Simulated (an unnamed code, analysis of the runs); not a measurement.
# Twisting the rings, from 4,4'-biphenylene with direct metal-carbon ends, rings twisted by 0 degrees, between Ag (111) faces with adatoms, part 2 of 2

Does the conductance go as the squared cosine of the twist?

unnamed code; DFT PBE, plane waves, PAW; transmission of a junction between electrodes.

So far. Step 10 (Transmission, twist 75 degree): The transmission at the computed energy nearest the Fermi level is 0.00126. The lead's Hamiltonian steps by 75.8 meV, which the program calls too much for a lead. Step 11 (Conductance and thermopower from T(E)): The thermopower is 26.6 μV/K. The Lorenz ratio is 1.13, where the Wiedemann-Franz law gives 1. These values rest on a semilocal level alignment and on the mesh across the current. Moving the level by up to 0.1 eV either way gives 12 to 38 μV/K.

## (12) Transmission, twist 90 degree

This step: DFT PBE, plane waves, PAW; transmission of a junction between electrodes (unnamed code).

One ring is turned to 90°, with its anchor, and the junction is built anew at the same bond lengths.

input.yaml reads:

```yaml
crystal:
  lattice:
    - [8.8034794258, 0.0, 0.0]
    - [4.4017397129, 7.6240368244, 0.0]
    - [0.0, 0.0, 25.4178183644]
  atoms:
    - { symbol: Ag, position: [0.833333333, 0.833333333, 0.0] }
    - { symbol: Ag, position: [0.833333333, 0.166666667, 0.0] }
    - { symbol: Ag, position: [0.833333333, 0.5, 0.0] }
    - { symbol: Ag, position: [0.166666667, 0.833333333, 0.0] }
    - { symbol: Ag, position: [0.166666667, 0.166666667, 0.0] }
    - { symbol: Ag, position: [0.166666667, 0.5, 0.0] }
    - { symbol: Ag, position: [0.5, 0.833333333, 0.0] }
    - { symbol: Ag, position: [0.5, 0.166666667, 0.0] }
[... 55 atom lines left out ...]
    - { symbol: Ag, position: [0.722222222, 0.055555556, 0.905735277] }
    - { symbol: Ag, position: [0.055555556, 0.388888889, 0.905735277] }
    - { symbol: Ag, position: [0.055555556, 0.722222222, 0.905735277] }
    - { symbol: Ag, position: [0.055555556, 0.055555556, 0.905735277] }
kpoints:
  mp_grid: { grid: [4, 4, 1] }
scf:
  occupations: { method: fermi_dirac, width: 0.1 }
hamiltonian:
  xc: pbe
output:
  transmission: { leads: [[58, 8]], e_range: [-1.0, 1.0], de: 0.05, kmesh: [4, 4] }
  dos: { projected: true, e_range: [-5, 4] }
  write_potential: true
  write_density: true
  volumetric_format: npy
```

The run is started by

```bash
> dft run input.yaml --threads 16 --pin off --max-ram 61440MiB --backend cuda --events-out ev --progress --plain --runs-dir out --max-vram 78GiB
```

Wall time 59 s (1 × NVIDIA GB200 with 16 threads of Arm Neoverse V2, shared host); peak memory 18 GiB; 9.3 min of CPU time.

Transmission, one spin against energy, zero at the Fermi level:

energy (eV), transmission, one spin and a bar:
```
   -1.000     0.0250 ###############
   -0.950     0.0310 ###################
   -0.900     0.0378 #######################
   -0.850     0.0441 ###########################
   -0.800     0.0485 #############################
   -0.750     0.0498 ##############################
   -0.700     0.0475 #############################
   -0.600     0.0355 #####################
   -0.550     0.0284 #################
   -0.500     0.0223 #############
   -0.450     0.0175 ##########
   -0.400     0.0132 ########
   -0.350     0.0099 ######
   -0.300     0.0074 ####
   -0.250     0.0055 ###
   -0.200     0.0041 ##
   -0.150     0.0031 ##
   -0.100     0.0024 #
   -0.050     0.0019 #
    0.000     0.0015 #
    0.050     0.0012 #
    0.100     0.0018 #
    0.150     0.0009 
    0.200     0.0006 
    0.250     0.0005 
    0.300     0.0004 
    0.350     0.0004 
    0.400     0.0014 #
    0.450     0.0108 ######
    0.500     0.0002 
    0.550     0.0001 
    0.600     0.0001 
    0.700     0.0001 
    0.750     0.0001 
    0.800     0.0001 
    0.850     0.0001 
    0.900     0.0001 
    0.950     0.0001 
    1.000     0.0001
```

The transmission at the computed energy nearest the Fermi level is 0.00145. The lead's Hamiltonian steps by 75.7 meV, which the program calls too much for a lead.

## (13) Side by side

Times are for 1 × NVIDIA GB200 with 16 threads of Arm Neoverse V2, shared host. Results by setting:

| no. | twist (degree) | transmission at the energy nearest the Fermi level, one spin | step of the lead's Hamiltonian (meV) | channels of the bulk lead, one spin, mean over the mesh | conductance at 300 K (G₀) | time | memory (GiB) |
| --- | --- | --- | --- | --- | --- | --- | --- |
| 1 | 0 | 0.006931 | 75.1 | 7.438 | 0.007218 | 59 s | 18 |
| 2 | 20 | 0.004231 | 75.4 | 7.438 | 0.004416 | 61 s | 18 |
| 3 | 40 | 0.001303 | 75.6 | 7.438 | 0.001302 | 64 s | 18 |
| 4 | 60 | 9.19e-4 | 75.8 | 7.688 | 9.52e-4 | 75 s | 18 |
| 5 | 75 | 0.001264 | 75.8 | 7.688 | 0.001366 | 71 s | 18 |
| 6 | 90 | 0.001452 | 75.7 | 7.688 | 0.001582 | 59 s | 18 |

The runs together. Transmission against energy, zero at the Fermi level:

| energy (eV) | 0 | 20 | 40 | 60 | 75 | 90 |
| --- | --- | --- | --- | --- | --- | --- |
| -1.000 | 0.00528 | 0.00495 | 0.0129 | 0.0443 | 1.01 | 0.025 |
| -0.900 | 0.00962 | 0.00761 | 0.0209 | 0.191 | 0.0615 | 0.0378 |
| -0.800 | 0.0188 | 0.0153 | 0.0522 | 0.169 | 0.0476 | 0.0485 |
| -0.700 | 0.0395 | 0.0473 | 0.907 | 0.0416 | 0.0431 | 0.0475 |
| -0.600 | 0.214 | 0.850 | 0.0524 | 0.0234 | 0.0314 | 0.0355 |
| -0.550 | 0.925 | 0.244 | 0.0223 | 0.0176 | 0.0250 | 0.0284 |
| -0.500 | 0.165 | 0.0634 | 0.0121 | 0.0132 | 0.0195 | 0.0223 |
| -0.400 | 0.0343 | 0.0192 | 0.00537 | 0.00742 | 0.0114 | 0.0132 |
| -0.300 | 0.0179 | 0.0106 | 0.00308 | 0.00408 | 0.00636 | 0.0074 |
| -0.200 | 0.0117 | 0.00710 | 0.00209 | 0.00230 | 0.00354 | 0.00411 |
| -0.100 | 0.00852 | 0.00525 | 0.00156 | 0.00139 | 0.00208 | 0.00242 |
| 0.000 | 0.00693 | 0.00423 | 0.00130 | 9.2e-4 | 0.00126 | 0.00145 |
| 0.100 | 0.0118 | 0.00638 | 0.00124 | 8.0e-4 | 0.00143 | 0.00177 |
| 0.200 | 0.00449 | 0.00291 | 9.3e-4 | 4.6e-4 | 5.6e-4 | 6.2e-4 |
| 0.300 | 0.00340 | 0.00227 | 8.1e-4 | 3.6e-4 | 3.5e-4 | 3.7e-4 |
| 0.400 | 0.0164 | 0.00995 | 0.00207 | 4.6e-4 | 0.00102 | 0.00136 |
| 0.450 | 0.144 | 0.0913 | 0.0181 | 8.8e-4 | 0.00702 | 0.0108 |
| 0.500 | 0.00253 | 0.00174 | 6.8e-4 | 2.5e-4 | 1.8e-4 | 1.6e-4 |
| 0.600 | 0.002 | 0.00143 | 6.1e-4 | 2.4e-4 | 1.4e-4 | 1.2e-4 |
| 0.700 | 0.00193 | 0.00139 | 6.2e-4 | 2.4e-4 | 1.3e-4 | 1.0e-4 |
| 0.800 | 0.00194 | 0.00140 | 6.4e-4 | 2.4e-4 | 1.3e-4 | 9.2e-5 |
| 0.900 | 0.00202 | 0.00148 | 6.8e-4 | 2.6e-4 | 1.3e-4 | 9.0e-5 |
| 1.000 | 0.00230 | 0.00167 | 7.6e-4 | 2.9e-4 | 1.4e-4 | 9.5e-5 |

## (14) Landauer integrals

This step: Landauer integrals over the computed T(E), interpolated linearly between its energies (analysis of the runs above).

T(E) held rigid; rough near sharp steps of T(E). The conductance at 300 K by shift of the leads' level:

shift of the leads' level (eV), conductance at 300 K (G₀) and a bar:
```
   -0.650     0.0415 ##############################
   -0.600     0.0353 ##########################
   -0.550     0.0288 #####################
   -0.450     0.0178 #############
   -0.400     0.0136 ##########
   -0.350     0.0103 #######
   -0.300     0.0077 #####
   -0.250     0.0058 ####
   -0.150     0.0033 ##
   -0.100     0.0025 ##
   -0.050     0.0020 #
    0.000     0.0016 #
    0.050     0.0014 #
    0.100     0.0014 #
    0.200     0.0007 
    0.250     0.0005 
    0.300     0.0006 
    0.350     0.0012 #
    0.400     0.0032 ##
    0.500     0.0026 ##
    0.550     0.0007 
    0.600     0.0002
```

The thermopower is 25.8 μV/K. The Lorenz ratio is 1.14, where the Wiedemann-Franz law gives 1. These values rest on a semilocal level alignment and on the mesh across the current. Moving the level by up to 0.1 eV either way gives 9.4 to 38 μV/K.

## (15) Fit

This step: linear fit against the squared cosine of the twist (analysis of the runs above).

A straight line in cos²θ tests the law expected of π overlap.

The conductance at 300 K, interpolated from T(E) by cos^2 of the twist angle:

| cos^2 of the twist angle | conductance at 300 K, interpolated from T(E) (G₀) |
| --- | --- |
| 0.000 | 0.00158 |
| 0.067 | 0.00137 |
| 0.250 | 9.5e-4 |
| 0.587 | 0.00130 |
| 0.883 | 0.00442 |
| 1.000 | 0.00722 |

Least-squares line through the conductance at 300 K, interpolated from T(E) (values against cos^2 of the twist angle). The fit:

| slope | intercept | r.m.s. residual | points |
| --- | --- | --- | --- |
| 0.004897 | 5.32e-4 | 0.00128 | 6 |

## (16) Summary of results

| Item | Value |
| --- | --- |
| conductance, twist 0° | 0.00722 G₀ |
| thermopower, twist 0° | 1.64 μV/K |
| conductance, twist 20° | 0.00442 G₀ |
| thermopower, twist 20° | 4.15 μV/K |
| conductance, twist 40° | 0.00130 G₀ |
| thermopower, twist 40° | 10.8 μV/K |
| conductance, twist 60° | 9.5e-4 G₀ |
| thermopower, twist 60° | 26.4 μV/K |
| conductance, twist 75° | 0.00137 G₀ |
| thermopower, twist 75° | 26.6 μV/K |
| conductance, twist 90° | 0.00158 G₀ |
| thermopower, twist 90° | 25.8 μV/K |

In words: From the flat to the most twisted form the conductance changes by a factor of 4.6. Scaled from the flat form, cos²θ would give 0.0042 at 40° (computed 0.0013), 0.0018 at 60° (computed 9.5e-4) and 4.8e-4 at 75° (computed 0.0014). The conductance does not fall at every step, so π overlap between the rings is not all that carries it. The geometries were built with one ring and its anchor turned and were not relaxed; the contacts and the cell's length stay the same. Semilocal functionals put a molecule's frontier levels too near the Fermi level, so conductances off resonance usually come out too high. The energy step of 0.05 eV was too wide for the program's own thermal average, so the values at 300 K come from a linear interpolation of T(E) and are rough where T(E) is steep. The mesh of 4 × 4 points across the current is coarse: where the lead's channel count steps, T(E) can show bumps that belong to the mesh. Transport is coherent and elastic here: the atoms are frozen, so scattering by vibrations plays no part. In 6 runs the program finds the step of the lead's Hamiltonian too large, so longer leads may change the transmission. A cell with an odd number of electrons ran without spin; a level of the scatterer near the Fermi level could split if spin were allowed.

[Logs are printed without paths, hosts, clocks, repeated set-up lines and the standing remarks that a program may print on its own settings, such as how far it seeks lower states.]

[Hosts, paths, dates, database ids (printed as entryN), source tags and the programs' standing remarks are cut or masked in the printed files.]
